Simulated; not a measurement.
# Sr on Pd(100): change of the work function, part 2 of 3

How does Sr on the top site change the work function of Pd(100) as the layer fills?

Plane-wave DFT, PBE, built-in PAW.

So far, work function, upper face (eV): step 2 (the clean slab) 5.10; step 3 (37 atoms, coverage 0.111 ML, cell 3x3) 2.58.

## Step 4: The covered slab, k-mesh 6×6×1, coverage 0.25 ML

System of this step: Sr/Pd(100). The cell holds 17 atoms: 16 Pd and 1 Sr. Cell: a = 5.501 Å, b = 5.501 Å, c = 27.439 Å, α = 90.0°, β = 90.0°, γ = 90.0°. Vacuum lies along c.

Another coverage, to see how the dipoles act on each other as their distance changes.

input.yaml

```yaml
crystal:
  lattice:
    - [5.5012907576, 0.0, 0.0]
    - [0.0, 5.5012907576, 0.0]
    - [0.0, 0.0, 27.4392539683]
  atoms:
    - { symbol: Pd, position: [0.25, 0.25, 0.3279972557] }
    - { symbol: Pd, position: [0.0, 0.0, 0.398881107] }
    - { symbol: Pd, position: [0.25, 0.25, 0.4719501353] }
    - { symbol: Pd, position: [0.0, 0.0, 0.544193147] }
    - { symbol: Pd, position: [0.25, 0.75, 0.3279972557] }
    - { symbol: Pd, position: [0.0, 0.5, 0.398881107] }
    - { symbol: Pd, position: [0.25, 0.75, 0.4719501353] }
    - { symbol: Pd, position: [0.0, 0.5, 0.544193147] }
    - { symbol: Pd, position: [0.75, 0.25, 0.3279972557] }
    - { symbol: Pd, position: [0.5, 0.0, 0.398881107] }
    - { symbol: Pd, position: [0.75, 0.25, 0.4719501353] }
    - { symbol: Pd, position: [0.5, 0.0, 0.544193147] }
    - { symbol: Pd, position: [0.75, 0.75, 0.3279972557] }
    - { symbol: Pd, position: [0.5, 0.5, 0.398881107] }
    - { symbol: Pd, position: [0.75, 0.75, 0.4719501353] }
    - { symbol: Pd, position: [0.5, 0.5, 0.544193147] }
    - { symbol: Sr, position: [0.0, 0.0, 0.6720027443] }
kpoints:
  mp_grid: { grid: [6, 6, 1] }
hamiltonian:
  xc: pbe
scf:
  occupations: { method: fermi_dirac, width: 0.1 }
  convergence: { dr2_threshold: 1.0e-08 }
efield:
  axis: 3
  dipole_correction: true
  ramp_position: 0.97
  ramp_width: 0.06
relax:
  f_tol: 0.02
  max_steps: 60
  constraints: [{ sites: [0, 1, 4, 5, 8, 9, 12, 13] }]
output:
  bader: true
  dos: { projected: true, e_range: [-8, 4] }
  write_potential: true
  write_density: true
  volumetric_format: npy
  elf: true
```

On the command line:

```console
$ dft run input.yaml --threads 4 --pin off --max-ram 12288MiB --backend cpu --events-out ev --progress --plain --runs-dir out
```

Elapsed: 6.1 min, on 4 threads of Intel Xeon Platinum 8375C at 2.90GHz (Ice Lake), shared host; peak memory 3.8 GiB.

The steps of the relaxation:

```
step  energy less that of the first step (eV)  largest force component (eV/Å)
   1                                   0.0000                          1.3598
   2                                  -0.2943                          1.5145
   3                                  -0.6012                          1.5990
   4                                  -0.9549                          1.5000
   5                                  -1.2315                          1.0344
   6                                  -1.3820                          0.4706
   7                                  -1.4427                          0.1016
   8                                  -1.4502                          0.0301
   9                                  -1.4505                          0.0042
```

The run keeps the 8 symmetry operations that it works with, so distortions that break them were not tested.

The atoms that moved most (Å):

```
atom      dx      dy      dz  length
Sr17   0.000   0.000  -1.159   1.159
 Pd4   0.000   0.000  -0.188   0.188
Pd12   0.000   0.000   0.161   0.161
 Pd8   0.000   0.000   0.161   0.161
Pd16   0.000   0.000   0.115   0.115
 Pd3   0.026   0.026   0.013   0.039
 Pd7   0.026  -0.026   0.013   0.039
Pd11  -0.026   0.026   0.013   0.039
```

Final coordinates:

```xyz
17
Lattice="5.5013 0.0000 0.0000 0.0000 5.5013 0.0000 0.0000 0.0000 27.4393" Properties=species:S:1:pos:R:3
Pd    1.3753    1.3753    9.0000
Pd    0.0000    0.0000   10.9450
Pd    1.4012    1.4012   12.9627
Pd    0.0000    0.0000   14.7441
Pd    1.3753    4.1260    9.0000
Pd    0.0000    2.7506   10.9450
Pd    1.4012    4.1001   12.9627
Pd    0.0000    2.7506   15.0930
Pd    4.1260    1.3753    9.0000
Pd    2.7506    0.0000   10.9450
Pd    4.1001    1.4012   12.9627
Pd    2.7506    0.0000   15.0930
Pd    4.1260    4.1260    9.0000
Pd    2.7506    2.7506   10.9450
Pd    4.1001    4.1001   12.9627
Pd    2.7506    2.7506   15.0477
Sr    0.0000    0.0000   17.2804
```

This step gave:

| Quantity | Value |
| --- | --- |
| energy at zero smearing | -115105.8377 eV |
| work function, upper face | 2.134 eV |
| work function, lower face | 5.095 eV |
| dipole along the normal | 0.4951 e·Å |
| step between the vacuum levels | -2.960 eV |

The density of states has structure finer than the step of the table below, so its rows give means over 0.5 eV, whole bins alone (the curve runs from -8 to 1.98 eV). Peaks (eV: height): -2.92: 55.9, -2.53: 63.0, -2.17: 59.4, -1.53: 56.8, -0.54: 50.8, -0.09: 55.1, -0.03: 70.9.

The density of states by energy, zero at the Fermi level; means over each step:

```
energy (eV)  density of states (states/eV a cell)
       -7.0                                     0
       -6.5                                 0.182
       -6.0                                  1.21
       -5.5                                  1.47
       -5.0                                  4.94
       -4.5                                  26.4
       -4.0                                  30.5
       -3.5                                  29.6
       -3.0                                  28.4
       -2.5                                  36.6
       -2.0                                  33.5
       -1.5                                  38.3
       -1.0                                  38.1
       -0.5                                  39.6
        0.0                                  30.7
        0.5                                  6.93
        1.0                                  6.76
        1.5                                  6.65
```

Projected DOS per atom over height of the atomic layer and energy from the Fermi level. Layers: Pd4 Pd4 Pd4 Pd4 Sr from below.

Ten even steps from '_' (0.00 states/eV) to '@' (2.87 states/eV), each cell a mean:
```
__________
__________
________..
..______..
**##**==..
@@##**%%..
@@++##%%..
%%++**@@..
%%====%%..
%%%%##%%..
++******__
++++++**__
++******__
==@@##--__
..****::__
__________
__________
__________
__________
__________
__________
__________
```
Columns: height of the atomic layer (Å) from 9 to 17.3 (not evenly spaced); rows upwards: energy from the Fermi level (eV) from -7.96 to 1.95.

Valence density in the ca plane at fractional y = 0.000, with atoms of Pd and Sr within 0.2 Å of it. It is the smooth field of the valence electrons, not physical close to the nuclei.

Ten steps, logarithmic in the rise over the least value, from '0' (0 e/Å³) to '9' (13 e/Å³), each cell a mean:
```
01112489984211136999633566652100000000000000
11112357753211124676422355541000000000000000
11222234432122222343211233310000000000000000
12222222221122222222211111100000000000000000
11222234432122212234321000000000000000000000
11112357753211112477642100000000000000000000
01112489984211113699962100000000000000000000
01112589985211113799963100000000000000000000
01112378873211112588852100000000000000000000
11222245542212112355531100000000000000000000
12222222222122211222211000000000000000000000
12222222222122222232211122210000000000000000
11222245542112223565321345431000000000000000
01112378874211125898532466642000000000000000
01112589985211136999733565653100000000000000
```
Columns run along c (16.0 Å, from fractional 0.30 to 0.88 of the cell), rows up along a (5.5 Å). Atoms in or near the plane, at fractional coordinates: Pd at (0.40, 0.00), Pd at (0.54, 0.00), Pd at (0.40, 0.50), Pd at (0.55, 0.50), Sr at (0.63, 0.00).

Electrostatic potential energy in the ca plane at fractional y = 0.000, with atoms of Pd and Sr within 0.2 Å of it. With pseudopotentials it is smooth inside the atoms' cores, unlike the true potential.

Ten even steps from '0' (-67 eV) to '9' (7 eV), each cell a mean:
```
99999731137999995202588400048999999999999999
99999864468999998545798732378999999999999999
99999998899999999888999887789999999999999999
99999999999999999999999999999999999999999999
99999998899999999988899999999999999999999999
99999864468999999754589999999999999999999999
99999730137999999520269999999999999999999999
99999730037999998510159999999999999999999999
99999852258999999632379999999999999999999999
99999986689999999876789999999999999999999999
99999999999999999999999999999999999999999999
99999999999999999999999988889999999999999999
99999986689999998767899865678999999999999999
99999842258999996323688510058999999999999999
99999730037999985101588300038999999999999999
```
Columns run along c (16.0 Å, from fractional 0.30 to 0.88 of the cell; values clipped at the 3rd and 97th percentile), rows up along a (5.5 Å). Atoms in or near the plane, at fractional coordinates: Pd at (0.40, 0.00), Pd at (0.54, 0.00), Pd at (0.40, 0.50), Pd at (0.55, 0.50), Sr at (0.63, 0.00).

ELF in the ca plane at fractional y = 0.000, with atoms of Pd and Sr within 0.2 Å of it. It is the smooth field of the valence electrons, not physical close to the nuclei.

Ten even steps from '0' (0.00) to '9' (0.85), each cell a mean:
```
11122365564211125545533874797312344310000000
12222245542222223555432699995112343210000000
22222223322222222233231257742012332110000000
22222222222222222222222111110012221100000000
22222223322222222223222210000112211000000000
11222245542221122355542322111111110000000000
11122364464211112554553333332221100000000000
11122464464211112553553333333221100000000000
11122355553211112455543333222221100000000000
12222234432222222234432221001111110000000000
22222222222222222222222100000012221000000000
22222222222222222222231134421012332100000000
12222234432222222344321489973112333210000000
11122355553211124555532897996212343210000000
11122464464211125535533961598312344311000000
```
Columns run along c (16.0 Å, from fractional 0.30 to 0.88 of the cell), rows up along a (5.5 Å). Atoms in or near the plane, at fractional coordinates: Pd at (0.40, 0.00), Pd at (0.54, 0.00), Pd at (0.40, 0.50), Pd at (0.55, 0.50), Sr at (0.63, 0.00).

The relaxation took 9 steps and lowered the energy by 1.5 eV; the largest force on the free atoms ends at 0.0042 eV/Å.

By hand: a sheet of dipoles makes a step −p/(ε₀A) in the electron's potential. With e/ε₀ = 180.95 V·Å, p = 0.4951 e·Å and A = 30.26 Å², that is −180.95 × (0.4951) / 30.26 = -2.960 eV, and the two vacuum levels of the run differ by -2.960 eV.

The covered face has 2.13 eV, -2.97 eV against the clean one; the bare back face has moved by -0.01 eV, a measure of how thin the slab is.

## Step 5: The covered slab, k-mesh 6×6×1, coverage 0.5 ML

System of this step: Sr/Pd(100). The cell holds 18 atoms: 16 Pd and 2 Sr. Its edges and angles: a = 5.501 Å, b = 5.501 Å, c = 27.439 Å, α = 90.0°, β = 90.0°, γ = 90.0°. Vacuum lies along c.

input.yaml: that of step 4 with these lines changed.

```diff
@@ -23,2 +23,3 @@
     - { symbol: Sr, position: [0.0, 0.0, 0.6720027443] }
+    - { symbol: Sr, position: [0.5, 0.5, 0.6720027443] }
 kpoints:
@@ -45,2 +46 @@
   volumetric_format: npy
-  elf: true
```

Run time: 6.6 min. Hardware: 4 threads; peak memory 3.8 GiB.

Relaxation path:

```
step  energy less that of the first step (eV)  largest force component (eV/Å)
   1                                   0.0000                          1.0121
   2                                  -0.5384                          1.1154
   3                                  -1.0476                          1.1272
   4                                  -1.5322                          0.9299
   5                                  -1.8698                          0.4920
   6                                  -2.0451                          0.1467
   7                                  -2.0509                          0.0343
   8                                  -2.0517                          0.0157
```

Forces are held to the 16 operations that the run works with; a distortion that breaks them can't arise in this run.

The atoms that moved most (Å):

```
atom     dx     dy      dz  length
Sr18  0.000  0.000  -1.017   1.017
Sr17  0.000  0.000  -1.017   1.017
 Pd8  0.000  0.000   0.385   0.385
Pd12  0.000  0.000   0.385   0.385
Pd16  0.000  0.000  -0.105   0.105
 Pd4  0.000  0.000  -0.105   0.105
Pd11  0.000  0.000   0.011   0.011
Pd15  0.000  0.000   0.011   0.011
```

The relaxation took 8 steps and lowered the energy by 2.1 eV; the largest force on the free atoms ends at 0.016 eV/Å.

The covered face has 2.76 eV, -2.34 eV against the clean one; the bare back face has moved by -0.01 eV, a measure of how thin the slab is.

## Step 6: Work function against coverage

This step: plane-wave DFT, PBE, built-in PAW; work function against coverage.

The runs are now put side by side.

Numbers from this step:

```yaml
work_function_of_the_clean_face: 5.104 eV
largest_change_of_the_work_function: -2.970 eV
```

Table of work function of the covered face by coverage:

```
coverage (adsorbates/nm²)  work function of the covered face (eV)
                     0.00                                    5.10
                     1.47                                    2.58
                     3.30                                    2.13
                     6.61                                    2.76
```

The dipole per adsorbate comes from the change of the cell's dipole. Coverage, by row:

```
coverage (1/nm²)  coverage (ML)  work function (eV)  change (eV)  dipole per adsorbate, positive end outwards (debye)  mean height of the added atoms over the highest substrate atom (Å)
           1.468         0.1111               2.584        -2.52                                                4.553                                                               2.216
           3.304           0.25               2.134        -2.97                                                2.381                                                               2.187
           6.608            0.5               2.762       -2.343                                                0.935                                                               2.105
```

## Step 7: The slab at 0.25 ML, atoms frozen

This step: plane-wave DFT, PBE, built-in PAW.

System of this step: Sr/Pd(100). The cell holds 17 atoms: 16 Pd and 1 Sr. Cell: a = 5.501 Å, b = 5.501 Å, c = 27.439 Å, α = 90.0°, β = 90.0°, γ = 90.0°. Vacuum lies along c.

To see where the charge goes, the covered slab, the bare substrate and the adsorbate layer are each run at the same frozen positions and on the same grid.

input.yaml

```yaml
crystal:
  lattice:
    - [5.5012907576, 0.0, 0.0]
    - [0.0, 5.5012907576, 0.0]
    - [0.0, 0.0, 27.4392539683]
  atoms:
    - { symbol: Pd, position: [0.25, 0.25, 0.3279972557] }
    - { symbol: Pd, position: [0.0, 0.0, 0.398881107] }
    - { symbol: Pd, position: [0.2547046846, 0.2547046846, 0.4724133937] }
    - { symbol: Pd, position: [0.0, 0.0, 0.5373344251] }
    - { symbol: Pd, position: [0.25, 0.75, 0.3279972557] }
    - { symbol: Pd, position: [0.0, 0.5, 0.398881107] }
    - { symbol: Pd, position: [0.2547046846, 0.7452953154, 0.4724133937] }
    - { symbol: Pd, position: [0.0, 0.5, 0.5500503092] }
    - { symbol: Pd, position: [0.75, 0.25, 0.3279972557] }
    - { symbol: Pd, position: [0.5, 0.0, 0.398881107] }
    - { symbol: Pd, position: [0.7452953154, 0.2547046846, 0.4724133937] }
    - { symbol: Pd, position: [0.5, 0.0, 0.5500503092] }
    - { symbol: Pd, position: [0.75, 0.75, 0.3279972557] }
    - { symbol: Pd, position: [0.5, 0.5, 0.398881107] }
    - { symbol: Pd, position: [0.7452953154, 0.7452953154, 0.4724133937] }
    - { symbol: Pd, position: [0.5, 0.5, 0.5484019702] }
    - { symbol: Sr, position: [0.0, 0.0, 0.6297709748] }
kpoints:
  mp_grid: { grid: [6, 6, 1] }
hamiltonian:
  xc: pbe
scf:
  occupations: { method: fermi_dirac, width: 0.1 }
  convergence: { dr2_threshold: 1.0e-08 }
efield:
  axis: 3
  dipole_correction: true
  ramp_position: 0.97
  ramp_width: 0.06
output:
  write_potential: true
  write_density: true
  volumetric_format: npy
```

Run time: 54 s. Hardware: 4 threads; peak memory 3.5 GiB; 3.4 min of CPU time.

This step gave:

| Quantity | Value |
| --- | --- |
| energy at zero smearing | -115105.8378 eV |
| work function, upper face | 2.135 eV |
| work function, lower face | 5.095 eV |
| dipole along the normal | 0.4951 e·Å |
| step between the vacuum levels | -2.960 eV |

The work function of the upper face is 2.13 eV.

## Step 8: The substrate of the 0.25 ML cell alone

System of this step: Sr/Pd(100), substrate alone, atoms held. The cell holds 16 atoms: 16 Pd. Its edges and angles: a = 5.501 Å, b = 5.501 Å, c = 27.439 Å, α = 90.0°, β = 90.0°, γ = 90.0°. Vacuum lies along c.

The second part, atoms unmoved.

input.yaml: that of step 7 with these lines changed.

```diff
@@ -22,3 +22,2 @@
     - { symbol: Pd, position: [0.5, 0.5, 0.5484019702] }
-    - { symbol: Sr, position: [0.0, 0.0, 0.6297709748] }
 kpoints:
```

Run time: 53 s. Hardware: 4 threads; peak memory 3.4 GiB; 3.3 min of CPU time.

Numbers from this step:

```yaml
energy_at_zero_smearing: -111559.6546 eV
work_function_upper_face: 5.092 eV
dipole_along_the_normal: 6.64e-4 e·Å
```

The work function of the upper face is 5.09 eV.

## Step 9: The adsorbate layer of the 0.25 ML cell alone

System of this step: Sr/Pd(100), adsorbate layer alone, atoms held. The cell holds 1 atom: 1 Sr. Cell: a = 5.501 Å, b = 5.501 Å, c = 27.439 Å, α = 90.0°, β = 90.0°, γ = 90.0°. Vacuum lies along c.

The third part; a free layer of atoms may carry a moment, so spin is on.

input.yaml, the sections that differ from step 8:

```yaml
crystal:
  lattice:
    - [5.5012907576, 0.0, 0.0]
    - [0.0, 5.5012907576, 0.0]
    - [0.0, 0.0, 27.4392539683]
  atoms:
    - { symbol: Sr, position: [0.0, 0.0, 0.6297709748], spin: 1.0 }
magnetization:
  spin_polarized: true
# kpoints, hamiltonian, scf, efield, output: as in step 8
```

It took 11 s on 4 threads; peak memory 0.99 GiB.

This step gave:

| Item | Value |
| --- | --- |
| energy at zero smearing | -3542.8724 eV |
| work function, upper face | 2.587 eV |
| dipole along the normal | 7.42e-7 e·Å |

At this spacing and smearing the free layer keeps no moment.

## Step 10: Density difference at 0.25 ML

This step: plane-wave DFT, PBE, built-in PAW; density difference on adsorption.

The densities of the parts are taken from that of the whole and averaged over planes; the first moment of what is left gives the step in the potential.

Numbers from this step:

```
largest charge moved                 : 0.009148 e/Å²
potential step from the moved charge : -2.956 eV
```

The electron density difference oscillates, so the rows of the table below give means over windows of 1 Å about each position, cut where the curve ends. Its maxima inside the range that stand out by 2 % of the span (Å: e/Å³): 10.6: 4.3e-4, 11.3: 3.7e-4, 12.6: 0.00228, 13.3: 0.00263, 15.1: -6.7e-5, 16.0: 0.0162, 18.0: -0.00199. Its minima: 9.6: -2.7e-4, 11.0: -3.4e-4, 12.0: -3.6e-4, 13.0: -0.00279, 14.3: -0.00424, 15.3: -9.9e-4, 17.4: -0.00353, 18.7: -0.00445.

Planar mean, whole system less its parts. Table of electron density difference by z; means over each step:

z (Å), electron density difference (e/Å³) and a bar from the least value:
```
        6     0.0000 #######
        7     0.0000 #######
        8     0.0000 #######
        9     0.0000 #######
       10     0.0000 #######
       11     0.0001 #######
       12     0.0001 #######
       13     0.0005 ########
       14    -0.0026 ##
       15    -0.0012 #####
       16     0.0115 ##############################
       17    -0.0010 #####
       18    -0.0029 #
       19    -0.0036 
       20    -0.0009 #####
       21     0.0000 #######
       22     0.0000 #######
       23     0.0000 #######
       24     0.0000 #######
       25     0.0000 #######
```

(Part 2 of 3 ends here.)

[Logs are printed without paths, hosts, clocks, repeated set-up lines and the standing remarks that a program may print on its own settings, such as how far it seeks lower states.]

[Hosts, paths, dates, database ids (printed as entryN), source tags and the programs' standing remarks are cut or masked in the printed files.]

[Maps of the electrostatic potential energy from the program leave out the sawtooth potential of an applied field or a dipole correction, so their vacuum need not be flat; planar profiles and work functions include it.]

[The density of states shown here was stored with 400 of the rows of the run's finer table, so its peaks can read low, often by over a quarter, or be missed, and its means over a window can be off by a tenth or more.]
